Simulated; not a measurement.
# Mg5Zn3 (Zn on 38 % of the Mg sites, one arrangement): core-level shifts

Aim: core-level shifts of both metals in Mg5Zn3 (Zn on 38 % of the Mg sites, one arrangement), site by site.

Method: DFT, r2SCAN, plane-wave PAW, default files, scalar-relativistic.

### 1. Starting point

The cell holds 16 atoms: 10 Mg and 6 Zn. Its edges and angles: a = 7.247 Å, b = 7.247 Å, c = 7.862 Å, α = 115.6°, β = 64.4°, γ = 86.4°. It derives from Mg and Zn. How the cell was made: random alloy; site: Mg; solute: Zn; fraction 0.375; sites picked by the rule 'random', which a small cell need not show; lattice typed at the start.

Coordinates:

```cif
data_structure
_symmetry_space_group_name_H-M 'P1'
_symmetry_Int_Tables_number 1
_cell_length_a 7.2469
_cell_length_b 7.2469
_cell_length_c 7.8624
_cell_angle_alpha 115.598
_cell_angle_beta 115.598
_cell_angle_gamma 93.584
_cell_volume 319.69
loop_
_atom_site_label
_atom_site_type_symbol
_atom_site_symmetry_multiplicity
_atom_site_Wyckoff_symbol
_atom_site_fract_x
_atom_site_fract_y
_atom_site_fract_z
_atom_site_occupancy
Mg1 Mg 1 a 0.87500 0.37500 0.25000 1
Mg2 Mg 1 a 0.37500 0.87500 0.25000 1
Mg3 Mg 1 a 0.25000 0.25000 0.50000 1
Mg4 Mg 1 a 0.75000 0.75000 0.50000 1
Zn1 Zn 1 a 0.62500 0.12500 0.75000 1
Mg5 Mg 1 a 0.12500 0.62500 0.75000 1
Mg6 Mg 1 a 0.50000 0.50000 0.00000 1
Zn2 Zn 1 a 0.00000 0.00000 0.00000 1
Zn3 Zn 1 a 0.33333 0.66667 0.50000 1
Mg7 Mg 1 a 0.83333 0.16667 0.50000 1
Mg8 Mg 1 a 0.70833 0.54167 0.75000 1
Zn4 Zn 1 a 0.20833 0.04167 0.75000 1
Zn5 Zn 1 a 0.08333 0.41667 0.00000 1
Zn6 Zn 1 a 0.58333 0.91667 0.00000 1
Mg9 Mg 1 a 0.95833 0.79167 0.25000 1
Mg10 Mg 1 a 0.45833 0.29167 0.25000 1
```

### 2. Relaxation

Atoms near a foreign or missing neighbour move off the ideal sites, so they are relaxed first.

Input file input.yaml:

```yaml
crystal:
  lattice:
    - [-4.5743954271, 2.6410284312, 4.9615699616]
    - [-4.5743954271, 2.6410284312, -4.9615699616]
    - [-3.0495969514, -5.2820568624, 4.9615699616]
  atoms:
    - { symbol: Mg, position: [0.875, 0.625, 0.75] }
    - { symbol: Mg, position: [0.375, 0.125, 0.75] }
    - { symbol: Mg, position: [0.25, 0.75, 0.5] }
    - { symbol: Mg, position: [0.75, 0.25, 0.5] }
    - { symbol: Zn, position: [0.625, 0.875, 0.25] }
    - { symbol: Mg, position: [0.125, 0.375, 0.25] }
    - { symbol: Mg, position: [0.5, 0.5, 0.0] }
    - { symbol: Zn, position: [0.0, 0.0, 0.0] }
    - { symbol: Zn, position: [0.3333333333, 0.3333333333, 0.5] }
    - { symbol: Mg, position: [0.8333333333, 0.8333333333, 0.5] }
    - { symbol: Mg, position: [0.7083333333, 0.4583333333, 0.25] }
    - { symbol: Zn, position: [0.2083333333, 0.9583333333, 0.25] }
    - { symbol: Zn, position: [0.0833333333, 0.5833333333, 0.0] }
    - { symbol: Zn, position: [0.5833333333, 0.0833333333, 0.0] }
    - { symbol: Mg, position: [0.9583333333, 0.2083333333, 0.75] }
    - { symbol: Mg, position: [0.4583333333, 0.7083333333, 0.75] }
kpoints:
  mp_grid: { grid: [4, 4, 4] }
scf:
  occupations: { method: fermi_dirac, width: 0.08 }
  n_extra_bands: 16
hamiltonian:
  xc: r2scan
  pseudopotentials: { kind: paw }
output:
  forces: true
relax:
  f_tol: 0.04
  max_steps: 35
```

Started as:

```console
$ dft run input.yaml --threads 4 --pin off --max-ram 14336MiB --backend cpu --events-out ev --progress --plain --runs-dir out
```

Numbers of over 12 decimals in the logs are rounded to 6 here.

The program printed:

```text
scf.n_extra_bands = 16 over 86 filled bands (N_el = 172.0): the run solves 102 bands
Engine: dft, x86_64-unknown-linux-gnu
Pseudopotentials: kind: paw
Pseudopotential: Mg, paw, valence charge 10, recommended cutoff 500 eV (meta_gga), Mg.paw
Pseudopotential: Zn, paw, valence charge 12, recommended cutoff 500 eV (meta_gga), Zn.paw
Functional definition: r2SCAN
  parameter k0 = 0.174
  parameter k1 = 0.065
  parameter a1 = 4.9479
  exchange = r2scan_x(k0 = k0, k1 = k1, a1 = a1)
  correlation = r2scan_c
Crystal: 16 atoms, lattice volume = 319.687 Å³
Basis set: ecut = 500 eV, 8107 PW (Γ), exchange–correlation on 216×216×240 points (64 copies of the dense FFT grid, shifted against one another)
Bands: 102, of which v1, the nominal top of the filled ones, is band 86 counted from 1 (85 counted from 0)
Symmetry: 1 space group operations
Space group: P1 (ITA 1), of the structure as read, at distance tolerance 6.8e-5 Å
k-points: 36 of 64 (time reversal used)
Non-local potential: Mg, projectors of the file, l = 0: 3, l = 1: 2, l = 2: 1
Non-local potential: Zn, projectors of the file, l = 0: 2, l = 1: 2, l = 2: 3, l = 3: 1
PAW form: soft (Blöchl's): semilocal exchange-correlation on the pseudo side does not see the compensation charge
PAW frozen core: Mg, regenerated for the run's functional (the file was generated under x = pbe(κ = 0.804, μ = 0.219515), c = pbe(β = 0.066725))
PAW frozen core: Zn, regenerated for the run's functional (the file was generated under x = pbe(κ = 0.804, μ = 0.219515), c = pbe(β = 0.066725))
PAW one-centre angular grid: Mg, 302 points (default); XC on 224 Gauss nodes
PAW one-centre angular grid: Zn, 590 points (default); XC on 261 of its mesh's 2673 points in the sphere
Initial density: superposition of atomic densities (neutral atoms: chi_scale 0, normalization atom), corrected by the library's trained network
Initial wavefunctions: pseudopotential atomic-orbital guess
Functional: x = r2scan, c = r2scan; τ floored in thin density (d = 2e-4 eV/Å³)
SCF iter   1: F=—  HF=-39217.601310 eV  |F-HF|=—  |Δ(HF+E_count)|=         —  Δρ=1.36e-2  dr2=3.64e-1  dr2_τ=7.54e-3  ethr=1.77e-3  ⟨swp⟩=7.8  Hψ=14636  notcnv=0  defer=65
preconditioner: auto → Kerker (q_TF=auto, 2.461 Å⁻¹)  [metal: Δε(μ)=0.008 eV  Ē_g=8.845 eV  σ=0.080 eV  W_gap=0.03  n_scr=78 (ndim 8)  ℏωp=19.9 eV  f_vac=0.000  D(μ)=6.03/eV (n_scr^D=34)]
SCF iter   2: F=—  HF=-39217.585821 eV  |F-HF|=—  |Δ(HF+E_count)|=   1.55e-2  Δρ=3.05e-3  dr2=3.44e-2  dr2_τ=1.38e-3  ethr=2.12e-4  ⟨swp⟩=2.0  Hψ=6349  notcnv=0  defer=131
SCF iter   3: F=—  HF=-39217.572496 eV  |F-HF|=—  |Δ(HF+E_count)|=   1.33e-2  Δρ=2.87e-3  dr2=3.43e-2  dr2_τ=1.84e-4  ethr=2.00e-5  ⟨swp⟩=2.0  Hψ=5596  notcnv=0  defer=131
SCF iter   4: F=—  HF=-39217.567871 eV  |F-HF|=—  |Δ(HF+E_count)|=   4.63e-3  Δρ=8.84e-4  dr2=6.65e-3  dr2_τ=2.19e-5  ethr=1.99e-5  ⟨swp⟩=2.6  Hψ=4802  notcnv=0  defer=131
SCF iter   5: F=—  HF=-39217.567043 eV  |F-HF|=—  |Δ(HF+E_count)|=   8.27e-4  Δρ=3.19e-4  dr2=6.06e-4  dr2_τ=1.31e-6  ethr=3.87e-6  ⟨swp⟩=2.1  Hψ=5184  notcnv=0  defer=131
SCF iter   6: F=—  HF=-39217.566995 eV  |F-HF|=—  |Δ(HF+E_count)|=   4.84e-5  Δρ=2.07e-4  dr2=9.37e-5  dr2_τ=6.95e-7  ethr=3.52e-7  ⟨swp⟩=2.0  Hψ=5631  notcnv=0  defer=130
SCF iter   7: F=-39217.566945 eV  HF=-39217.566944 eV  |F-HF|=1.21e-6  |Δ(HF+E_count)|=   5.13e-5  Δρ=6.30e-5  dr2=1.03e-5  dr2_τ=1.00e-7  ethr=2.33e-8  ⟨swp⟩=4.6  Hψ=13391  notcnv=0
SCF 1 converged in 7 iterations: F = -39217.566945 eV  dr2 = 1.03e-5
  greatest PAW one-centre occupation: 1.000 electrons in one spin orbital (limit 2), on the Mg atom at site 3 (counted from 0), in its partial waves of l = 0
relax step   1: F+E_penalty+E_count = -39217.56694479 eV  Δ(F+E_penalty+E_count) = +0.000e0 eV  max|allowed force component| = 6.809e-1 eV/Å  Δτ_max = 0.0000 Å  (7 SCF iters, dr2 threshold 4.00e-5 eV, accepted)
Initial density: handed on by an earlier stage of this run
Initial wavefunctions: those handed on with the density
iter 1 solved again at ethr=1.58e-4 eV; its pass at ethr=3.10e-3 eV (dr2=2.72e-1 eV) is discarded
SCF iter   1: F=—  HF=-39216.707040 eV  |F-HF|=—  |Δ(HF+E_count)|=         —  Δρ=5.26e-3  dr2=2.65e-1  dr2_τ=7.86e-1  ethr=1.58e-4  ⟨swp⟩=1.0  Hψ=15174  notcnv=0  defer=39
preconditioner: auto → Kerker (q_TF=auto, 2.461 Å⁻¹)  [metal: Δε(μ)=0.006 eV  Ē_g=8.664 eV  σ=0.080 eV  W_gap=0.02  n_scr=78 (ndim 8)  ℏωp=19.9 eV  f_vac=0.000  D(μ)=6.23/eV (n_scr^D=34)]
SCF iter   2: F=—  HF=-39217.873577 eV  |F-HF|=—  |Δ(HF+E_count)|=    1.17e0  Δρ=3.54e-3  dr2=1.16e-1  dr2_τ=6.64e-4  ethr=1.54e-4  ⟨swp⟩=2.2  Hψ=7044  notcnv=0  defer=39
SCF iter   3: F=—  HF=-39217.857950 eV  |F-HF|=—  |Δ(HF+E_count)|=   1.56e-2  Δρ=1.09e-3  dr2=1.01e-2  dr2_τ=3.60e-4  ethr=6.72e-5  ⟨swp⟩=2.0  Hψ=4230  notcnv=0  defer=39
SCF iter   4: F=—  HF=-39217.856892 eV  |F-HF|=—  |Δ(HF+E_count)|=   1.06e-3  Δρ=7.79e-4  dr2=2.02e-3  dr2_τ=4.05e-5  ethr=5.86e-6  ⟨swp⟩=2.0  Hψ=5262  notcnv=0  defer=120
SCF iter   5: F=—  HF=-39217.856796 eV  |F-HF|=—  |Δ(HF+E_count)|=   9.58e-5  Δρ=5.48e-4  dr2=8.43e-4  dr2_τ=1.11e-5  ethr=1.18e-6  ⟨swp⟩=2.0  Hψ=5207  notcnv=0  defer=120
SCF iter   6: F=—  HF=-39217.856503 eV  |F-HF|=—  |Δ(HF+E_count)|=   2.92e-4  Δρ=1.39e-4  dr2=9.91e-5  dr2_τ=1.74e-6  ethr=4.90e-7  ⟨swp⟩=2.0  Hψ=5207  notcnv=0  defer=120
SCF iter   7: F=-39217.856515 eV  HF=-39217.856516 eV  |F-HF|=1.51e-6  |Δ(HF+E_count)|=   1.29e-5  Δρ=5.24e-5  dr2=1.35e-5  dr2_τ=1.80e-7  ethr=1.68e-8  ⟨swp⟩=4.0  Hψ=13136  notcnv=0
SCF 2 converged in 7 iterations: F = -39217.856515 eV  dr2 = 1.35e-5
  greatest PAW one-centre occupation: 1.000 electrons in one spin orbital (limit 2), on the Mg atom at site 2 (counted from 0), in its partial waves of l = 0
relax step   2: F+E_penalty+E_count = -39217.85651489 eV  Δ(F+E_penalty+E_count) = -2.896e-1 eV  max|allowed force component| = 1.582e-1 eV/Å  Δτ_max = 0.1947 Å  (7 SCF iters, dr2 threshold 2.90e-5 eV, accepted)
SCF iter   1: F=—  HF=-39217.740263 eV  |F-HF|=—  |Δ(HF+E_count)|=         —  Δρ=1.28e-3  dr2=6.29e-3  dr2_τ=8.11e-2  ethr=1.41e-4  ⟨swp⟩=5.2  Hψ=10365  notcnv=0  defer=57
preconditioner: auto → Kerker (q_TF=auto, 2.461 Å⁻¹)  [metal: Δε(μ)=0.009 eV  Ē_g=8.622 eV  σ=0.080 eV  W_gap=0.03  n_scr=78 (ndim 8)  ℏωp=19.9 eV  f_vac=0.000  D(μ)=6.11/eV (n_scr^D=34)]
SCF iter   2: F=—  HF=-39217.883941 eV  |F-HF|=—  |Δ(HF+E_count)|=   1.44e-1  Δρ=9.95e-4  dr2=3.39e-3  dr2_τ=6.57e-5  ethr=3.66e-6  ⟨swp⟩=2.0  Hψ=7801  notcnv=0  defer=119
SCF iter   3: F=—  HF=-39217.884305 eV  |F-HF|=—  |Δ(HF+E_count)|=   3.64e-4  Δρ=4.82e-4  dr2=1.08e-3  dr2_τ=1.23e-5  ethr=1.97e-6  ⟨swp⟩=1.9  Hψ=3655  notcnv=0  defer=119
SCF iter   4: F=—  HF=-39217.884531 eV  |F-HF|=—  |Δ(HF+E_count)|=   2.26e-4  Δρ=2.38e-4  dr2=1.24e-4  dr2_τ=1.20e-6  ethr=6.29e-7  ⟨swp⟩=2.0  Hψ=6631  notcnv=0  defer=119
SCF iter   5: F=—  HF=-39217.884472 eV  |F-HF|=—  |Δ(HF+E_count)|=   5.86e-5  Δρ=9.08e-5  dr2=3.10e-5  dr2_τ=2.71e-7  ethr=7.20e-8  ⟨swp⟩=2.0  Hψ=5209  notcnv=0  defer=119
SCF iter   6: F=—  HF=-39217.884539 eV  |F-HF|=—  |Δ(HF+E_count)|=   6.67e-5  Δρ=2.21e-5  dr2=2.54e-6  dr2_τ=2.91e-8  ethr=1.80e-8  ⟨swp⟩=2.0  Hψ=5301  notcnv=0  defer=119
SCF iter   7: F=—  HF=-39217.884539 eV  |F-HF|=—  |Δ(HF+E_count)|=   4.04e-7  Δρ=8.62e-6  dr2=3.26e-7  dr2_τ=1.70e-9  ethr=1.48e-9  ⟨swp⟩=2.0  Hψ=5582  notcnv=0  defer=119
SCF iter   8: F=—  HF=-39217.884539 eV  |F-HF|=—  |Δ(HF+E_count)|=   4.32e-8  Δρ=7.57e-6  dr2=1.55e-7  dr2_τ=1.07e-9  ethr=5.81e-11  ⟨swp⟩=4.1  Hψ=13208  notcnv=0
SCF iter   9: F=-39217.884539 eV  HF=-39217.884539 eV  |F-HF|=2.05e-8  |Δ(HF+E_count)|=   5.81e-8  Δρ=2.95e-6  dr2=5.45e-8  dr2_τ=2.72e-10  ethr=5.81e-11  ⟨swp⟩=4.0  Hψ=11321  notcnv=0
SCF 3 converged in 9 iterations: F = -39217.884539 eV  dr2 = 5.45e-8
relax step   3: F+E_penalty+E_count = -39217.88453899 eV  Δ(F+E_penalty+E_count) = -2.802e-2 eV  max|allowed force component| = 7.171e-2 eV/Å  Δτ_max = 0.0591 Å  (9 SCF iters, accepted)
[...]
relax step   4: F+E_penalty+E_count = -39217.89423402 eV  Δ(F+E_penalty+E_count) = -9.695e-3 eV  max|allowed force component| = 2.862e-2 eV/Å  Δτ_max = 0.0842 Å  (10 SCF iters, accepted)
[...]
relax step   5: F+E_penalty+E_count = -39217.89589417 eV  Δ(F+E_penalty+E_count) = -1.660e-3 eV  max|allowed force component| = 9.597e-3 eV/Å  Δτ_max = 0.0487 Å  (12 SCF iters, accepted)
[...]
relax step   6: F+E_penalty+E_count = -39217.89669990 eV  Δ(F+E_penalty+E_count) = -8.057e-4 eV  max|allowed force component| = 1.236e-2 eV/Å  Δτ_max = 0.0286 Å  (10 SCF iters, accepted)
SCF iter   1: F=—  HF=-39217.172594 eV  |F-HF|=—  |Δ(HF+E_count)|=         —  Δρ=2.31e-3  dr2=1.62e-2  dr2_τ=5.63e-1  ethr=1.02e-4  ⟨swp⟩=6.2  Hψ=11140  notcnv=0  defer=123
preconditioner: auto → Kerker (q_TF=auto, 2.461 Å⁻¹)  [metal: Δε(μ)=0.012 eV  Ē_g=8.638 eV  σ=0.080 eV  W_gap=0.04  n_scr=78 (ndim 8)  ℏωp=19.9 eV  f_vac=0.000  D(μ)=5.82/eV (n_scr^D=34)]
SCF iter   2: F=—  HF=-39217.898061 eV  |F-HF|=—  |Δ(HF+E_count)|=   7.25e-1  Δρ=2.76e-3  dr2=3.18e-2  dr2_τ=2.47e-4  ethr=9.41e-6  ⟨swp⟩=3.0  Hψ=9160  notcnv=0  defer=123
SCF iter   3: F=—  HF=-39217.899372 eV  |F-HF|=—  |Δ(HF+E_count)|=   1.31e-3  Δρ=2.00e-3  dr2=1.74e-2  dr2_τ=9.61e-5  ethr=9.41e-6  ⟨swp⟩=1.4  Hψ=3575  notcnv=0  defer=123
SCF iter   4: F=—  HF=-39217.901717 eV  |F-HF|=—  |Δ(HF+E_count)|=   2.34e-3  Δρ=9.13e-4  dr2=2.95e-3  dr2_τ=2.18e-5  ethr=9.41e-6  ⟨swp⟩=2.0  Hψ=5200  notcnv=0  defer=123
SCF iter   5: F=—  HF=-39217.901886 eV  |F-HF|=—  |Δ(HF+E_count)|=   1.69e-4  Δρ=2.65e-4  dr2=2.93e-4  dr2_τ=2.17e-6  ethr=1.71e-6  ⟨swp⟩=2.0  Hψ=5214  notcnv=0  defer=123
SCF iter   6: F=—  HF=-39217.902010 eV  |F-HF|=—  |Δ(HF+E_count)|=   1.24e-4  Δρ=9.46e-5  dr2=4.80e-5  dr2_τ=5.34e-7  ethr=1.70e-7  ⟨swp⟩=2.0  Hψ=5218  notcnv=0  defer=123
SCF iter   7: F=—  HF=-39217.902083 eV  |F-HF|=—  |Δ(HF+E_count)|=   7.32e-5  Δρ=3.24e-5  dr2=4.73e-6  dr2_τ=5.81e-8  ethr=2.79e-8  ⟨swp⟩=2.0  Hψ=5221  notcnv=0  defer=123
SCF iter   8: F=—  HF=-39217.902085 eV  |F-HF|=—  |Δ(HF+E_count)|=   1.61e-6  Δρ=3.66e-5  dr2=3.31e-6  dr2_τ=2.22e-8  ethr=2.75e-9  ⟨swp⟩=2.0  Hψ=5223  notcnv=0  defer=123
SCF iter   9: F=—  HF=-39217.902084 eV  |F-HF|=—  |Δ(HF+E_count)|=   1.33e-6  Δρ=7.80e-6  dr2=4.11e-7  dr2_τ=5.95e-10  ethr=1.93e-9  ⟨swp⟩=2.0  Hψ=5208  notcnv=0  defer=123
SCF iter  10: F=-39217.902084 eV  HF=-39217.902084 eV  |F-HF|=1.80e-9  |Δ(HF+E_count)|=   1.68e-8  Δρ=2.82e-6  dr2=3.96e-8  dr2_τ=1.53e-10  ethr=5.81e-11  ⟨swp⟩=3.0  Hψ=12821  notcnv=0
SCF 7 converged in 10 iterations: F = -39217.902084 eV  dr2 = 3.96e-8
relax step   7: F+E_penalty+E_count = -39217.90208374 eV  Δ(F+E_penalty+E_count) = -5.384e-3 eV  max|allowed force component| = 3.649e-2 eV/Å  Δτ_max = 0.1954 Å  (10 SCF iters, accepted)
iter 1 solved again at ethr=2.30e-11 eV; its pass at ethr=3.10e-3 eV (dr2=3.96e-8 eV) is discarded
SCF iter   1: F=—  HF=-39217.902084 eV  |F-HF|=—  |Δ(HF+E_count)|=         —  Δρ=2.82e-6  dr2=3.96e-8  dr2_τ=1.53e-10  ethr=2.30e-11  ⟨swp⟩=1.0  Hψ=10966  notcnv=0  defer=30
preconditioner: auto → Kerker (q_TF=auto, 2.461 Å⁻¹)  [metal: Δε(μ)=0.013 eV  Ē_g=8.642 eV  σ=0.080 eV  W_gap=0.04  n_scr=78 (ndim 8)  ℏωp=19.9 eV  f_vac=0.000  D(μ)=5.77/eV (n_scr^D=34)]
SCF iter   2: F=-39217.902084 eV  HF=-39217.902084 eV  |F-HF|=2.37e-9  |Δ(HF+E_count)|=   5.14e-9  Δρ=1.65e-6  dr2=2.04e-8  dr2_τ=6.28e-11  ethr=2.30e-11  ⟨swp⟩=4.0  Hψ=10892  notcnv=0
SCF 8 converged in 2 iterations: F = -39217.902084 eV  dr2 = 2.04e-8
SCF converged after 2 iterations
Free energy (F): -39217.902084 eV
Harris-Foulkes:  -39217.902084 eV  (|F-HF|=2.37e-9)
Internal energy: -39217.783540 eV  (E = F + TS)
E sigma→0 (E₀):  -39217.842812 eV
Entropy (-TS):   -0.118544 eV (-7.409 meV/atom)
Fermi energy:    7.100229 eV
--- Per-component energies (eV) ---
  E_band       = -3565.494844
  E_kinetic    = 1522.760432
  E_local      = -26277.140776  (includes V_loc(G=0)·N_el)
  E_nonlocal   = 4638.961459
  E_hartree    = 10034.880653
  E_xc         = -1008.377463
  E_vxc        = -709.684900  (∫ρ·V_xc dr)
  E_paw        = -14038.934697  (= ΣΔE_a)
  E_vpaw       = -2855.640844  (= ΣTr[D̂ρ^β])
  E_aug_tail   = -0.000335  (compensation charges beyond the density's cutoff)
  E_vtau       = 45.487858  (kinetic-family band-sum trace: ∫τ·v_τ [+ j·A + Jᵃ·Aᵃ] dr)
  E_ewald      = -14088.575019
  E_core_change = -1.357794  (= ΣΔE_core)
  E_smearing   = -0.118544  (= −TS)
  E_closure    = -0.000000  (closes the sum)
  Σ components = -39217.902084   (vs F -39217.902084, Δ=0.00e0)
--- Forces (eV/Å), atoms counted from 1 ---
  atom   1  Mg     0.00736951     0.00032956    -0.00870024
  atom   2  Mg     0.00428405     0.01514024    -0.01566079
  atom   3  Mg    -0.00461670     0.01336782    -0.01007074
  atom   4  Mg    -0.02230061    -0.01383891    -0.01416942
  atom   5  Zn     0.01068439     0.02247600     0.03648644
  atom   6  Mg     0.00291700    -0.00184109     0.00367287
  atom   7  Mg    -0.01004963    -0.00064665    -0.01996171
  atom   8  Zn     0.00052737    -0.01154004     0.01731902
  atom   9  Zn    -0.00138769    -0.00180995    -0.00765489
  atom  10  Mg    -0.00579032     0.01518186     0.02090703
  atom  11  Mg    -0.00900038    -0.00039843    -0.00942098
  atom  12  Zn    -0.00839783     0.00654790    -0.00979059
  atom  13  Zn    -0.00392637    -0.01330672    -0.00264092
  atom  14  Zn     0.00074328    -0.00936566     0.00361601
  atom  15  Mg     0.02201908     0.00115795     0.00904559
  atom  16  Mg     0.01692721    -0.02144377     0.00700580
  max |Σ_I F_I| component: 1.75e-5 eV/Å
--- Relaxed structure (7 steps of the walk, 7 accepted, 0 SCFs on fresh bases) ---
  F+E_penalty+E_count = -39217.90208374 eV   max|allowed force component| = 3.649e-2 eV/Å
  atoms:
    - { symbol: Mg, position: [0.870391, 0.643804, 0.771173] }
    - { symbol: Mg, position: [0.374140, 0.132467, 0.741246] }
    - { symbol: Mg, position: [0.253926, 0.747457, 0.505424] }
    - { symbol: Mg, position: [0.751705, 0.236910, 0.474893] }
    - { symbol: Zn, position: [0.630146, 0.872153, 0.250604] }
    - { symbol: Mg, position: [0.146762, 0.331407, 0.238151] }
    - { symbol: Mg, position: [0.482189, 0.510596, 0.00966471] }
    - { symbol: Zn, position: [-0.021211, 0.010451, -0.00447264] }
    - { symbol: Zn, position: [0.329552, 0.342074, 0.508967] }
    - { symbol: Mg, position: [0.848770, 0.817233, 0.471827] }
    - { symbol: Mg, position: [0.711627, 0.446639, 0.236395] }
    - { symbol: Zn, position: [0.248092, 0.967435, 0.275835] }
    - { symbol: Zn, position: [0.074308, 0.579645, -0.00381908] }
    - { symbol: Zn, position: [0.593066, 0.081044, -0.010089] }
    - { symbol: Mg, position: [0.956582, 0.207981, 0.739380] }
    - { symbol: Mg, position: [0.416619, 0.739372, 0.794821] }
```

The job ended after 9.6 min (4 threads of Intel Xeon at 2.50GHz (Skylake/Cascade Lake), shared host; peak memory 2.3 GiB).

Relaxation path:

| step | energy less that of the first step (eV) | largest force component (eV/Å) |
| --- | --- | --- |
| 1 | 0.0000 | 0.6809 |
| 2 | -0.2896 | 0.1582 |
| 3 | -0.3176 | 0.0717 |
| 4 | -0.3273 | 0.0286 |
| 5 | -0.3289 | 0.0096 |
| 6 | -0.3298 | 0.0124 |
| 7 | -0.3351 | 0.0365 |

The atoms that moved most (Å):

| atom | dx | dy | dz | length |
| --- | --- | --- | --- | --- |
| Zn12 | -0.302 | -0.007 | 0.280 | 0.412 |
| Mg16 | -0.088 | -0.265 | -0.139 | 0.312 |
| Mg6 | 0.136 | 0.005 | 0.265 | 0.298 |
| Zn8 | 0.063 | -0.005 | -0.179 | 0.190 |
| Mg10 | 0.089 | 0.147 | 0.017 | 0.173 |
| Mg4 | 0.129 | 0.103 | -0.051 | 0.172 |
| Mg1 | -0.130 | -0.074 | -0.011 | 0.150 |
| Mg7 | 0.004 | -0.070 | -0.093 | 0.117 |

Numbers from this step:

| Item | Value |
| --- | --- |
| free energy | -39217.9021 eV |
| energy at zero smearing | -39217.8428 eV |
| smearing term TS | 0.1185 eV |
| Fermi energy | 7.100 eV |
| symmetry operations | 1 |

The relaxation ends 21 meV an atom lower, with a largest force component of 0.036 eV/Å.

(Part 1 of 3 ends here.)

[Logs are printed without paths, hosts, clocks, repeated set-up lines and the standing remarks that a program may print on its own settings, such as how far it seeks lower states.]

[Hosts, paths, dates, database ids (printed as entryN), source tags and the programs' standing remarks are cut or masked in the printed files.]

[Maps of the electrostatic potential energy from the program leave out the sawtooth potential of an applied field or a dipole correction, so their vacuum need not be flat; work functions include it.]
